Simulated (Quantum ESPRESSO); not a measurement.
## Co K ELNES/XANES of HfCo (Pm-3m) from DFT

Aim: the near-edge shape at the Co K edge of HfCo (Pm-3m), and what the core hole does to it.

Main program and level: Quantum ESPRESSO 7.5; X-ray absorption near-edge structure, plane-wave PAW LDA, one-electron final states by a Lanczos continued fraction, without spin-orbit coupling.

**1. The starting structure**

Symmetry: Pm-3m, No. 221, cubic system. The conventional cell has a = 3.164 Å, b = 3.164 Å, c = 3.164 Å, α = 90.00°, β = 90.00°, γ = 90.00°. Hf has 8 Co at 2.74 Å nearest. Nearest to Co lie 8 Hf at 2.74 Å. Farther neighbours are not listed.

**2. Ground state of the crystal**

The ground state comes first: it tells whether the system has a gap, which decides how the excited electron is treated.

Contents of scf.in:

```
&control
   calculation='scf', prefix='x', pseudo_dir='../pp', outdir='tmp', tprnfor=.true.
/
&system
   ibrav=0, nat=2, ntyp=2, nbnd=16
   ecutwfc=52, ecutrho=300
   occupations='smearing', smearing='mv', degauss=0.015
   nspin=2
   starting_magnetization(2)=0.33
/
&electrons
   conv_thr=2.0e-08, electron_maxstep=120
   mixing_beta=0.3, mixing_mode='local-TF'
/
ATOMIC_SPECIES
Hf 1.0 Hf.lda-spn-kjpaw.UPF
Co3 1.0 Co.lda-n-kjpaw.UPF
CELL_PARAMETERS angstrom
  3.16400000 0.00000000 0.00000000
  0.00000000 3.16400000 0.00000000
  0.00000000 0.00000000 3.16400000
ATOMIC_POSITIONS crystal
Hf   0.50000000 0.50000000 0.50000000
Co3  0.00000000 0.00000000 0.00000000
K_POINTS automatic
8 8 8 0 0 0
```

Contents of Hf.lda-spn-kjpaw.ld1.in:

```
&input
   title='Hf', zed=72., rel=1, iswitch=3, dft='PZ',
   config='[Xe] 4f14 6s2 6p0 5d2'
/
&inputp
   file_pseudopw='Hf.lda-spn-kjpaw.UPF', author='',
   lpaw=.true.,
   pseudotype=3,
   lloc=-1,
   rcloc=1.7,
   which_augfun='PSQ',
   rmatch_augfun_nc=.true.,
   nlcc=.true.,
   new_core_ps=.true.,
   rcore=1.2,
   tm=.true.,
   lgipaw_reconstruction=.true., use_paw_as_gipaw=.true.
/
6
5S  1  0  2.00  0.00  1.00  1.30  0.0
6S  2  0  2.00  0.00  1.00  1.30  0.0
5P  2  1  6.00  0.00  1.10  1.30  0.0
6P  3  1  0.00 -2.20  1.10  1.30  0.0
5D  3  2  2.00  0.00  1.50  1.60  0.0
5D  3  2  0.00  0.05  1.50  1.60  0.0
```

Contents of Co.lda-n-kjpaw.ld1.in:

```
&input
   title='Co', zed=27., rel=1, iswitch=3, dft='PZ',
   config='[Ar] 4s2 4p0 3d7'
/
&inputp
   file_pseudopw='Co.lda-n-kjpaw.UPF', author='',
   lpaw=.true.,
   pseudotype=3,
   lloc=-1,
   rcloc=1.9,
   which_augfun='PSQ',
   rmatch_augfun_nc=.true.,
   nlcc=.true.,
   new_core_ps=.true.,
   rcore=1.2,
   tm=.true.,
   lgipaw_reconstruction=.true., use_paw_as_gipaw=.true.
/
6
4S  1 0 2.00  0.00  1.30  2.20  0.0
4S  1 0 0.00  6.30  1.30  2.20  0.0
4P  2 1 0.00  0.00  1.30  2.20  0.0
4P  2 1 0.00  6.50  1.30  2.20  0.0
3D  3 2 7.00  0.00  1.30  1.80  0.0
3D  3 2 0.00 -0.20  1.30  1.80  0.0
```

The run is started by

```console
$ OMP_NUM_THREADS=1 mpirun --oversubscribe --bind-to none -np 4 pw.x -nk 4 -in scf.in > scf.out
```

Log:

```text
     [... banner and references ...]
using ibrav=0 with symmetry is DISCOURAGED, use correct ibrav instead

     G-vector sticks info
     --------------------

     Using Slab Decomposition

     bravais-lattice index     =            0
     lattice parameter (alat)  =       5.9791  a.u.
     unit-cell volume          =     213.7500 (a.u.)^3
     number of atoms/cell      =            2
     number of atomic types    =            2
     number of electrons       =        21.00
     number of Kohn-Sham states=           16
     kinetic-energy cutoff     =      52.0000  Ry
     charge density cutoff     =     300.0000  Ry
     scf convergence threshold =      2.0E-08
     mixing beta               =       0.3000
     number of iterations used =            8  local-TF  mixing
     Exchange-correlation= SLA  PZ   NOGX NOGC
                           (   1   1   0   0   0   0   0)

     celldm(1)=   5.979093  celldm(2)=   0.000000  celldm(3)=   0.000000
     celldm(4)=   0.000000  celldm(5)=   0.000000  celldm(6)=   0.000000

     crystal axes: (cart. coord. in units of alat)
               a(1) = (   1.000000   0.000000   0.000000 )
               a(2) = (   0.000000   1.000000   0.000000 )
               a(3) = (   0.000000   0.000000   1.000000 )

     reciprocal axes: (cart. coord. in units 2 pi/alat)
               b(1) = (  1.000000  0.000000  0.000000 )
               b(2) = (  0.000000  1.000000  0.000000 )
               b(3) = (  0.000000  0.000000  1.000000 )

     PseudoPot. #1 for Hf:     Pseudo is Projector augmented-wave + core cor, Zval = 12.0

     PseudoPot. #2 for Co:     Pseudo is Projector augmented-wave + core cor, Zval =  9.0

     atomic species   valence    mass     pseudopotential
     Hf               12.00     1.00000     Hf( 1.00)
     Co3               9.00     1.00000     Co( 1.00)

     Starting magnetic structure
     atomic species   magnetization
     Hf              0.000
     Co3             0.330

     48 Sym. Ops., with inversion, found

   Cartesian axes

     site n.     atom                  positions (alat units)
         1        Hf     tau(   1) = (   0.5000000   0.5000000   0.5000000  )
         2        Co3    tau(   2) = (   0.0000000   0.0000000   0.0000000  )

     number of k points=    35  Marzari-Vanderbilt smearing, width (Ry)=  0.0150
                       cart. coord. in units 2pi/alat
        k(    1) = (   0.0000000   0.0000000   0.0000000), wk =   0.0019531
        k(    2) = (   0.0000000   0.0000000   0.1250000), wk =   0.0117188
        k(    3) = (   0.0000000   0.0000000   0.2500000), wk =   0.0117188
        k(    4) = (   0.0000000   0.0000000   0.3750000), wk =   0.0117188
        k(    5) = (   0.0000000   0.0000000  -0.5000000), wk =   0.0058594
[...]
k(   33) = (   0.3750000   0.3750000  -0.5000000), wk =   0.0234375
        k(   34) = (   0.3750000  -0.5000000  -0.5000000), wk =   0.0117188
        k(   35) = (  -0.5000000  -0.5000000  -0.5000000), wk =   0.0019531

     Dense  grid:    18805 G-vectors     FFT dimensions: (  36,  36,  36)

     Smooth grid:    10827 G-vectors     FFT dimensions: (  27,  27,  27)

     Generating pointlists ...
     new r_m :   0.3572 (alat units)  2.1359 (a.u.) for type    1
     new r_m :   0.3572 (alat units)  2.1359 (a.u.) for type    2

     Initial potential from superposition of free atoms

     starting charge      20.9982, renormalised to      21.0000
     Starting wfcs are   19 randomized atomic wfcs
     Checking if some PAW data can be deallocated...

     per-process dynamical memory:    37.0 Mb

     Self-consistent Calculation

     iteration #  1     ecut=    52.00 Ry     beta= 0.30
     Davidson diagonalization with overlap
     ethr =  1.00E-02,  avg # of iterations =  2.2

     total energy              =    -835.57955480 Ry
[...]
absolute magnetization    =     0.00 Bohr mag/cell

     iteration # 42     ecut=    52.00 Ry     beta= 0.30
     Davidson diagonalization with overlap
     ethr =  6.98E-10,  avg # of iterations =  2.0

     Magnetic moment per site  (integrated on atomic sphere of radius R)
     atom   1 (R=0.357)  charge=  9.3646  magn= -0.0001
     atom   2 (R=0.357)  charge=  8.2325  magn=  0.0002

     End of self-consistent calculation

 ------ SPIN UP ------------

          k = 0.0000 0.0000 0.0000 (  1357 PWs)   bands (ev):

   -47.0770 -15.5378 -15.5378 -15.5378   6.7315  11.1798  11.1798  13.5482
    13.5482  13.5482  15.9647  15.9647  20.0766  20.0766  20.0766  22.5482

          k = 0.0000 0.0000 0.1250 (  1353 PWs)   bands (ev):

   -47.0738 -15.6083 -15.5324 -15.5324   7.0591  11.3244  11.3511  13.5318
    13.5318  13.5922  15.7906  16.0165  19.0234  19.0234  20.0120  21.6210

          k = 0.0000 0.0000 0.2500 (  1346 PWs)   bands (ev):

   -47.0662 -15.7754 -15.5191 -15.5191   7.9649  11.7008  11.7369  13.5043
[...]
k = 0.0000 0.0000 0.3750 (  1354 PWs)   bands (ev):

[...]
k = 0.0000 0.0000-0.5000 (  1342 PWs)   bands (ev):

[...]
k = 0.0000 0.1250 0.1250 (  1349 PWs)   bands (ev):

[...]
k = 0.0000 0.1250-0.5000 (  1362 PWs)   bands (ev):

[...]
k = 0.0000 0.2500-0.5000 (  1360 PWs)   bands (ev):

[...]
k = 0.0000 0.3750-0.5000 (  1346 PWs)   bands (ev):

[...]
k = 0.0000-0.5000-0.5000 (  1356 PWs)   bands (ev):

[...]
k = 0.1250 0.1250-0.5000 (  1352 PWs)   bands (ev):

[...]
k = 0.1250-0.5000-0.5000 (  1368 PWs)   bands (ev):

[...]
k = 0.2500-0.5000-0.5000 (  1360 PWs)   bands (ev):

[...]
k = 0.3750-0.5000-0.5000 (  1352 PWs)   bands (ev):

[...]
k =-0.5000-0.5000-0.5000 (  1376 PWs)   bands (ev):

[...]
------ SPIN DOWN ----------

[...]
k = 0.0000-0.5000-0.5000 (  1356 PWs)   bands (ev):

[...]
k = 0.1250-0.5000-0.5000 (  1368 PWs)   bands (ev):

[...]
k = 0.2500 0.2500 0.3750 (  1358 PWs)   bands (ev):

[...]
k = 0.2500 0.2500-0.5000 (  1356 PWs)   bands (ev):

[...]
k = 0.2500 0.3750 0.3750 (  1353 PWs)   bands (ev):

[...]
k = 0.2500 0.3750-0.5000 (  1362 PWs)   bands (ev):

[...]
k = 0.2500-0.5000-0.5000 (  1360 PWs)   bands (ev):

[...]
k = 0.3750 0.3750 0.3750 (  1361 PWs)   bands (ev):

[...]
k = 0.3750 0.3750-0.5000 (  1372 PWs)   bands (ev):

[...]
k = 0.3750-0.5000-0.5000 (  1352 PWs)   bands (ev):

[...]
13.2057  13.2057  14.2700  14.4393  19.5684  20.0666  21.5168  22.3026

          k =-0.5000-0.5000-0.5000 (  1376 PWs)   bands (ev):

   -47.0140 -15.8879 -15.8879 -15.8879  12.4485  12.4485  12.4485  12.9226
    12.9226  12.9226  14.2738  14.2738  19.3403  21.5475  21.5475  22.7951

     the Fermi energy is    14.8817 ev

!    total energy              =    -835.66287317 Ry
     total all-electron energy =    -32921.308106 Ry
     estimated scf accuracy    <          2.5E-09 Ry
     smearing contrib. (-TS)   =       0.00000801 Ry
     internal energy E=F+TS    =    -835.66288118 Ry

     The total energy is F=E-TS. E is the sum of the following terms:
     one-electron contribution =     -14.71069289 Ry
     hartree contribution      =      26.89023979 Ry
     xc contribution           =     -73.31273985 Ry
     ewald contribution        =    -135.74133070 Ry
     one-center paw contrib.   =    -638.78835754 Ry

     total magnetization       =     0.00 Bohr mag/cell
     absolute magnetization    =     0.00 Bohr mag/cell

     convergence has been achieved in  42 iterations

     Forces acting on atoms (cartesian axes, Ry/au):

     atom    1 type  1   force =     0.00000000    0.00000000    0.00000000
     atom    2 type  2   force =     0.00000000    0.00000000    0.00000000

     Total force =     0.000000     Total SCF correction =     0.000000

     XML data file, charge density, pseudopotentials, collected wavefunctions

=------------------------------------------------------------------------------=
   JOB DONE.
=------------------------------------------------------------------------------=
```

Wall time 23 s (4 MPI ranks of AMD EPYC 7B13 (Zen 3), shared host); peak memory 0.09 GiB.

Absorbing atoms carry a label of their own (element plus a letter or digit), as the spectrum program needs them as separate species.

The mesh shows no gap, so the system is treated as a metal and the core electron is put at the Fermi level (neutral cell).

**3. Spectrum without a core hole, Co atom 2**

Without a hole the spectrum is the empty density of states of the right symmetry on the absorber, weighted by matrix elements. It needs only the small cell and serves as the baseline.

The absorber has 8 Hf at 2.74 Å and 6 Co at 3.16 Å (cube and octahedron, as in bcc, site symmetry m-3m).

Contents of xspectra.in:

```
&input_xspectra
   calculation='xanes_dipole', edge='K'
   prefix='x', outdir='tmp', xiabs=2, xe0=14.8817
   xonly_plot=.false., x_save_file='xanes.sav'
   xniter=3000, xcheck_conv=20, xerror=0.005
   xcoordcrys=.false., xepsilon(1)=1, xepsilon(2)=0, xepsilon(3)=0
/
&plot
   xnepoint=413, xemin=-10, xemax=45, terminator=.true., cut_occ_states=.true.
   xgamma=0.4
/
&pseudos
   filecore='../Co.wfc'
/
&cut_occ
   cut_desmooth=0.1, cut_stepl=0.05, cut_stepu=0.05, cut_ierror=1e-5
/
7 7 7 0 0 0
```

The run is started by

```console
$ OMP_NUM_THREADS=1 mpirun --oversubscribe --bind-to none -np 4 xspectra.x -nk 4 -in xspectra.in > xspectra.out
```

Log:

```text
     [... banner and references ...]
Reading input_file

     calculation: xanes_dipole

     xepsilon  [cartesian coordinates]:   1.000000   0.000000   0.000000

     xonly_plot: FALSE
        => complete calculation: Lanczos + spectrum plot

     filecore (core-wavefunction file): ../Co.wfc

     main plot parameters:
        cut_occ_states: TRUE
        gamma_mode:  constant
        -> using xgamma [eV]:  0.40
        xemin [eV]: -10.00
        xemax [eV]:  45.00
        xnepoint:  413
        xe0 [eV]:  14.881700 (energy zero read in input file)

[...]
Results of STEP 1 successfully written in x_save_file
     x_save_file name:
     ->  xanes.sav
     x_save_file version:  2

     ... End STEP 1 ...

     ... Begin STEP 2 ...

     The spectrum is calculated using the following parameters:
        xe0 [eV]:   14.8817
        the occupied states are elimintate from the spectrum
        xemin [eV]: -10.00
        xemax [eV]:  45.00
        xnepoint:  413
        constant broadening parameter [eV]:    0.400
        Core level energy [eV]:  -7709.
         (from electron binding energy of neutral atoms in X-ray data booklet)

     Cross-section successfully written in xanes.dat

     ... End STEP 2 ...

                                END JOB XSpectra
```

Wall time 22 s (4 MPI ranks); peak memory 0.1 GiB; 86 s of CPU time.

The core hole lives too briefly for so narrow a line (tabulated full width 1.3 eV). The run keeps xgamma small, and the tables are broadened afterwards: Lorentzian half width 0.67 eV up to 4 eV, rising linearly to 1.75 eV at 25 eV (not a setting of the program: the run's 0.4 eV curve was folded afterwards with a further Lorentzian).

The Co K spectrum, Co atom 2, no core hole (energy from the energy zero of the input (xe0, at the border of filled and empty states); intensity scaled to a mean of 1 over the first 20 eV; folded afterwards to Lorentzian half width 0.67 eV up to 4 eV, rising linearly to 1.75 eV at 25 eV; the points at xe0, where the cut of filled states can leave a spike, are interpolated):

| E (eV) | intensity |
| --- | --- |
| -2.0 | 0.11 |
| -1.0 | 0.18 |
| 0.0 | 0.47 |
| 1.0 | 0.75 |
| 2.0 | 0.69 |
| 3.0 | 0.57 |
| 4.0 | 0.47 |
| 5.0 | 0.40 |
| 6.0 | 0.54 |
| 7.0 | 0.72 |
| 8.0 | 0.73 |
| 9.0 | 0.83 |
| 10.0 | 0.99 |
| 11.0 | 1.20 |
| 12.0 | 1.48 |
| 13.0 | 1.60 |
| 14.0 | 1.59 |
| 15.0 | 1.40 |
| 16.0 | 1.25 |
| 17.0 | 1.25 |
| 18.0 | 1.33 |
| 19.0 | 1.33 |
| 20.0 | 1.27 |
| 21.0 | 1.21 |
| 22.0 | 1.15 |
| 23.0 | 1.12 |
| 24.0 | 1.09 |
| 25.0 | 1.11 |
| 26.0 | 1.18 |
| 27.0 | 1.25 |
| 28.0 | 1.30 |
| 29.0 | 1.36 |
| 30.0 | 1.45 |
| 31.0 | 1.54 |
| 32.0 | 1.52 |

Main maxima below 30 eV (height): 0.9 eV (0.75), 13.5 eV (1.61) and 18.6 eV (1.35). A K edge sees empty p states, which here mix into the lowest empty bands, so that weight starts at the zero.

**4. Supercell without a hole, the energy reference**

The photon energy needs a difference of total energies, so the cell and mesh of the coming hole run are first run without a hole.

Contents of scf.in:

```
&control
   calculation='scf', prefix='x', pseudo_dir='../pp', outdir='tmp', tprnfor=.true.
/
&system
   ibrav=0, nat=8, ntyp=2, nbnd=58
   ecutwfc=52, ecutrho=300
   occupations='smearing', smearing='mv', degauss=0.015
   nspin=2
   starting_magnetization(2)=0.33
/
&electrons
   conv_thr=8.0e-08, electron_maxstep=120
   mixing_beta=0.3, mixing_mode='local-TF'
/
ATOMIC_SPECIES
Hf 1.0 Hf.lda-spn-kjpaw.UPF
Co 1.0 Co.lda-n-kjpaw.UPF
CELL_PARAMETERS angstrom
  3.16400000 3.16400000 3.16400000
  -3.16400000 3.16400000 -3.16400000
  -3.16400000 -3.16400000 3.16400000
ATOMIC_POSITIONS crystal
Hf   0.50000000 0.00000000 0.00000000
Hf   0.50000000 0.50000000 0.50000000
Hf   0.00000000 0.00000000 0.50000000
Hf   0.00000000 0.50000000 0.00000000
Co   0.00000000 0.00000000 0.00000000
Co   0.00000000 0.50000000 0.50000000
Co   0.50000000 0.00000000 0.50000000
Co   0.50000000 0.50000000 0.00000000
K_POINTS automatic
6 6 6 0 0 0
```

The run is started by

```console
$ OMP_NUM_THREADS=1 mpirun --oversubscribe --bind-to none -np 4 pw.x -nk 4 -in scf.in > scf.out
```

Log:

```text
     [... banner and references ...]
[banner, memory and clock lines left out]
Found identity + (  0.0000 -0.5000 -0.5000) symmetry
     This is a supercell, fractional translations are disabled
     using ibrav=0 with symmetry is DISCOURAGED, use correct ibrav instead

     G-vector sticks info

     bravais-lattice index     =            0
     lattice parameter (alat)  =      10.3561  a.u.
[...]
atom    2 type  1   force =     0.00000000   -0.00000000   -0.00000000
     atom    3 type  1   force =    -0.00000000   -0.00000000    0.00000000
[...]
atom    7 type  2   force =    -0.00000000    0.00000000    0.00000000
     atom    8 type  2   force =    -0.00000000    0.00000000    0.00000000

     Total force =     0.000000     Total SCF correction =     0.000000

     XML data file, charge density, pseudopotentials, collected wavefunctions
[key lines of the parts left out:]
!    total energy              =   -3342.64956441 Ry
total magnetization       =     1.33 Bohr mag/cell
the Fermi energy is    14.8376 ev
convergence has been achieved in  15 iterations
```

Wall time 67 s (4 MPI ranks); peak memory 0.25 GiB.

Reference energy: -1791668.835 eV with the cores included.

**5. The atom with a core hole**

The frozen core must hold the hole, so the absorber gets a data set of its own.

Contents of Co.lda-n-kjpaw-1sch.ld1.in:

```
&input
   title='Co', zed=27., rel=1, iswitch=3, dft='PZ',
   config='1s1 2s2 2p6 3s2 3p6 4s2 4p0 3d8'
/
&inputp
   file_pseudopw='Co.lda-n-kjpaw-1sch.UPF', author='',
   lpaw=.true.,
   pseudotype=3,
   lloc=-1,
   rcloc=1.9,
   which_augfun='PSQ',
   rmatch_augfun_nc=.true.,
   nlcc=.true.,
   new_core_ps=.true.,
   rcore=1.2,
   tm=.true.,
   zval=10,
   lgipaw_reconstruction=.true., use_paw_as_gipaw=.true.
/
6
4S  1  0  2.00  0.00  1.30  2.20  0.0
4S  1  0  0.00  6.30  1.30  2.20  0.0
4P  2  1  0.00  0.00  1.30  2.20  0.0
4P  2  1  0.00  6.50  1.30  2.20  0.0
3D  3  2  8.00  0.00  1.30  1.80  0.0
3D  3  2  0.00  -0.20  1.30  1.80  0.0
```

The run is started by

```console
$ ld1.x < Co.lda-n-kjpaw-1sch.ld1.in > Co.lda-n-kjpaw-1sch.ld1.out
```

Log:

```text
     [... banner and references ...]
PAW data will be used for GIPAW calculation
     --------------------------- All-electron run ----------------------------

     Co
     scalar relativistic calculation

     atomic number is 27.00
     dft =PZ   lsd =0 sic =0 latt =0  beta=0.20 tr2=1.0E-14
     Exchange-correlation= PZ
                           (   1   1   0   0   0   0   0)
     mesh =1193 r(mesh) =  99.89935 a.u. xmin = -7.00 dx = 0.01250
     1 Ry =  13.60569312 eV, c = 137.03599908

     n l     nl                  e(Ry)          e(Ha)          e(eV)
     1 0     1S 1( 1.00)      -579.1588      -289.5794     -7879.8564
     2 0     2S 1( 2.00)       -70.2840       -35.1420      -956.2619
     2 1     2P 1( 6.00)       -61.8724       -30.9362      -841.8174
[...]
final scf error:  3.4E-15 reached in  28 iterations

     Etot =   -2214.241766 Ry,   -1107.120883 Ha,  -30126.293966 eV

     Ekin =    2236.869345 Ry,    1118.434672 Ha,   30434.157860 eV
     Encl =   -5453.098390 Ry,   -2726.549195 Ha,  -74193.183263 eV
     Eh   =    1102.151677 Ry,     551.075838 Ha,   14995.537486 eV
     Exc  =    -100.164397 Ry,     -50.082199 Ha,   -1362.806050 eV

     normalization and overlap integrals

     s(1S/1S) =  1.000000  <r> =   0.0556  <r2> =    0.0042  r(max) =   0.0366
     s(1S/2S) = -0.003564
     s(1S/3S) = -0.001322
     s(1S/4S) = -0.000325
     s(2S/2S) =  1.000000  <r> =   0.2492  <r2> =    0.0732  r(max) =   0.2079
[...]
s(2P/2P) =  1.000000  <r> =   0.2163  <r2> =    0.0574  r(max) =   0.1660
     s(2P/3P) = -0.000627
     s(2P/4P) = -0.000098
     s(3S/3S) =  1.000000  <r> =   0.7520  <r2> =    0.6539  r(max) =   0.6483
[...]
Ekin =    2236.869345 Ry,    1118.434672 Ha,   30434.157860 eV
     Encl =   -5453.098390 Ry,   -2726.549195 Ha,  -74193.183263 eV
     Eh   =    1102.151677 Ry,     551.075838 Ha,   14995.537486 eV
     Exc  =    -100.164397 Ry,     -50.082199 Ha,   -1362.806050 eV

     normalization and overlap integrals

[...]
s(2S/4S) = -0.000186
     s(2P/2P) =  1.000000  <r> =   0.2163  <r2> =    0.0574  r(max) =   0.1660
     s(2P/3P) = -0.000627
     s(2P/4P) = -0.000098
     s(3S/3S) =  1.000000  <r> =   0.7520  <r2> =    0.6539  r(max) =   0.6483
     s(3S/4S) = -0.000108
     s(3P/3P) =  1.000000  <r> =   0.7813  <r2> =    0.7218  r(max) =   0.6483
     s(3P/4P) = -0.000061
     s(4S/4S) =  1.000000  <r> =   2.8256  <r2> =    9.3318  r(max) =   2.2629
     s(4P/4P) =  1.000000  <r> =   4.1975  <r2> =   21.3483  r(max) =   3.1320
     s(3D/3D) =  1.000000  <r> =   1.0042  <r2> =    1.3670  r(max) =   0.6245

     ------------------------ End of All-electron run ------------------------

     ---------------------- Testing the pseudopotential ----------------------

     Co
     scalar relativistic calculation

     atomic number is 27.00   valence charge is 10.00
     dft = SLA  PZ   NOGX NOGC   lsd =0 sic =0 latt =0  beta=0.20 tr2=1.0E-14
     mesh =1193 r(mesh) =  99.89935 xmin = -7.00 dx = 0.01250

     n l     nl             e AE (Ry)        e PS (Ry)    De AE-PS (Ry)
[...]
2 1     4P   1( 0.00)       -0.10259       -0.10259        0.00000
     3 2     3D   1( 8.00)       -0.69535       -0.69535        0.00000

     eps = 6.4E-16  iter =  4

     Etot =   -2214.241766 Ry,   -1107.120883 Ha,  -30126.293966 eV
     Etotps =  -159.232161 Ry,     -79.616081 Ha,   -2166.463922 eV

     Ekin =     150.374438 Ry,      75.187219 Ha,    2045.948462 eV
     Encl =    -284.172852 Ry,    -142.086426 Ha,   -3866.368621 eV
     Ehrt =      74.730643 Ry,      37.365322 Ha,    1016.762199 eV
     Ecxc =    -100.164391 Ry,     -50.082195 Ha,   -1362.805962 eV
     (Ecc =     -14.771914 Ry,      -7.385957 Ha,    -200.982130 eV)

     ---------------------- End of pseudopotential test ----------------------
```

The job ended after 1 s (1 MPI rank; peak memory 0.13 GiB).

Removing the core electron and adding it to the valence shell costs the free atom 7718.6 eV.

[end of part 1 of 3]

[Banner, clock and machine lines of the logs are left out without a mark of their own.]

[Logs are printed without paths, hosts, clocks, repeated set-up lines and the standing remarks that a program may print on its own settings, such as how far it seeks lower states.]

[Hosts, paths, dates, database ids (printed as entryN), source tags and the programs' standing remarks are cut or masked in the printed files.]

[Lists of maxima count a maximum above −3 eV only where it reaches 4 % of the highest in the window and stands out from its surroundings by 2 % of it (1.5 % where it reaches 55 %); shoulders and weaker maxima are passed over, and of the rest the first, up to two pre-edge ones and the few strongest are named.]
